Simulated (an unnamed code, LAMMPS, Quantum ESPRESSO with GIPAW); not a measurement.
# Reading the 27Al spectrum of a model aluminosilicate glass

The model is an aluminosilicate glass of 35 atoms, Si4Al6Ca4O21, relaxed by DFT. Its 27Al parameters were calculated by GIPAW (PBE, shifts against aqueous Al3+), field gradients by PAW.

Simulated spectrum: 27Al fast MAS, 20 T (222.1 MHz), central transition to second order, lines broadened by 2 ppm; rigid lattice, with dipolar and J couplings and satellite transitions left out.

δ (ppm), intensity and a bar:
```
     88.9       0.00 
     85.8       0.00 
     82.8       0.00 
     79.7       0.01 
     76.7       0.17 #####
     73.7       0.56 #################
     70.6       0.83 #########################
     68.3       1.00 ##############################
     67.6       0.94 ############################
     64.5       0.57 #################
     61.5       0.46 ##############
     58.4       0.59 ##################
     58.2       0.60 ##################
     55.4       0.46 ##############
     52.3       0.48 ##############
     49.3       0.40 ############
     46.3       0.44 #############
     43.2       0.38 ###########
     40.2       0.30 #########
     37.1       0.16 #####
     34.1       0.20 ######
     31.0       0.20 ######
     28.0       0.21 ######
     25.7       0.24 #######
     25.0       0.23 #######
     21.9       0.15 #####
     18.9       0.14 ####
     15.8       0.16 #####
     14.3       0.20 ######
     12.8       0.14 ####
      9.7       0.09 ###
      6.7       0.07 ##
      3.7       0.04 #
      0.6       0.02 #
     -2.4       0.02 #
     -5.5       0.01 
     -8.5       0.00 
    -11.6       0.00 
    -14.6       0.00 
    -17.4       0.00
```

Well-separated maxima, weaker and overlapping ones left out (ppm: height): 68.3: 1.00, 58.2: 0.60, 25.7: 0.24, 14.3: 0.20.

```csv
line,δ_iso (ppm),span on the shift scale (ppm),|C_Q| (MHz),η_Q
1,77.9,91.3,12.04,0.77
2,76.8,57.8,7.01,0.61
3,75.6,57.2,7.46,0.73
4,68.7,88.0,11.56,0.89
5,65.4,97.3,11.52,0.14
6,38.4,44.3,11.88,0.45
```

Which structural unit stands behind each line?

In the model: Al[4]: lines 1, 2, 3, 4, 5; Al[5]: line 6. The classes stand apart in shift or in quadrupolar coupling.

```
atom  surroundings                                                   further  mean bond (Å)  bridge angle (°)  δ_iso (ppm)
Al10         Al[4]                  next 3 Al, 1 Si (an anion bridges three)          1.795               122         77.9
 Al5         Al[4]                                           next 3 Al, 1 Si          1.793               129         76.8
 Al6         Al[4]                                           next 1 Al, 3 Si          1.749               133         75.6
 Al8         Al[4]  next 2 Al, 2 Si (an anion bridges three) (a shared edge)          1.770               127         68.7
 Al7         Al[4]                  next 1 Al, 3 Si (an anion bridges three)          1.805               136         65.4
 Al9         Al[5]  next 2 Al, 3 Si (an anion bridges three) (a shared edge)          1.906               125         38.4
```

Higher coordination shields Al: the mean shift drops by 35 ppm for each further neighbour, judged on single atoms in some classes. The shares of structural units belong to this one small cell, cooled at 100 K/ps, and are not those of a real glass; strain and the lack of motion tend to raise C_Q of tetrahedral and modifier sites. Non-bridging oxygen on aluminium is rare in real glasses unless modifiers are in large excess, and a fast quench makes more of it. In tests on four oxide crystals this set-up gave field gradients 4 to 9 % above those of a second PAW code at oxygen, and 6 % below at Al in corundum. The k mesh (2×2×2, shifted) is coarse and was not converged for this cell. The reference line of 27Al has a scatter of 4.0 ppm.

Wall times in the study that this comes from, which may hold more runs than are used here (PBE, Ca4Al6Si4O21, 35 atoms, k-mesh 2×2×2), on shared hosts:

| program | run | cutoff | hardware | wall time |
| --- | --- | --- | --- | --- |
| unnamed code | SCF and fields at the nuclei | 420 eV | 4 threads of Arm Neoverse V1 | 22 s |

Each time is that of one step. Some steps read the files of earlier runs, which need not all be listed here.

[Logs are printed without paths, hosts, clocks, repeated set-up lines and the standing remarks that a program may print on its own settings, such as how far it seeks lower states.]

[Hosts, paths, dates, database ids (printed as entryN), source tags and the programs' standing remarks are cut or masked in the printed files.]

[Where a shifted k mesh is named, it is that of the shielding runs; field gradients and relaxations by the unnamed code can have run on the unshifted mesh.]

[This study's Quantum ESPRESSO runs used a patched development version (8.0dev).]
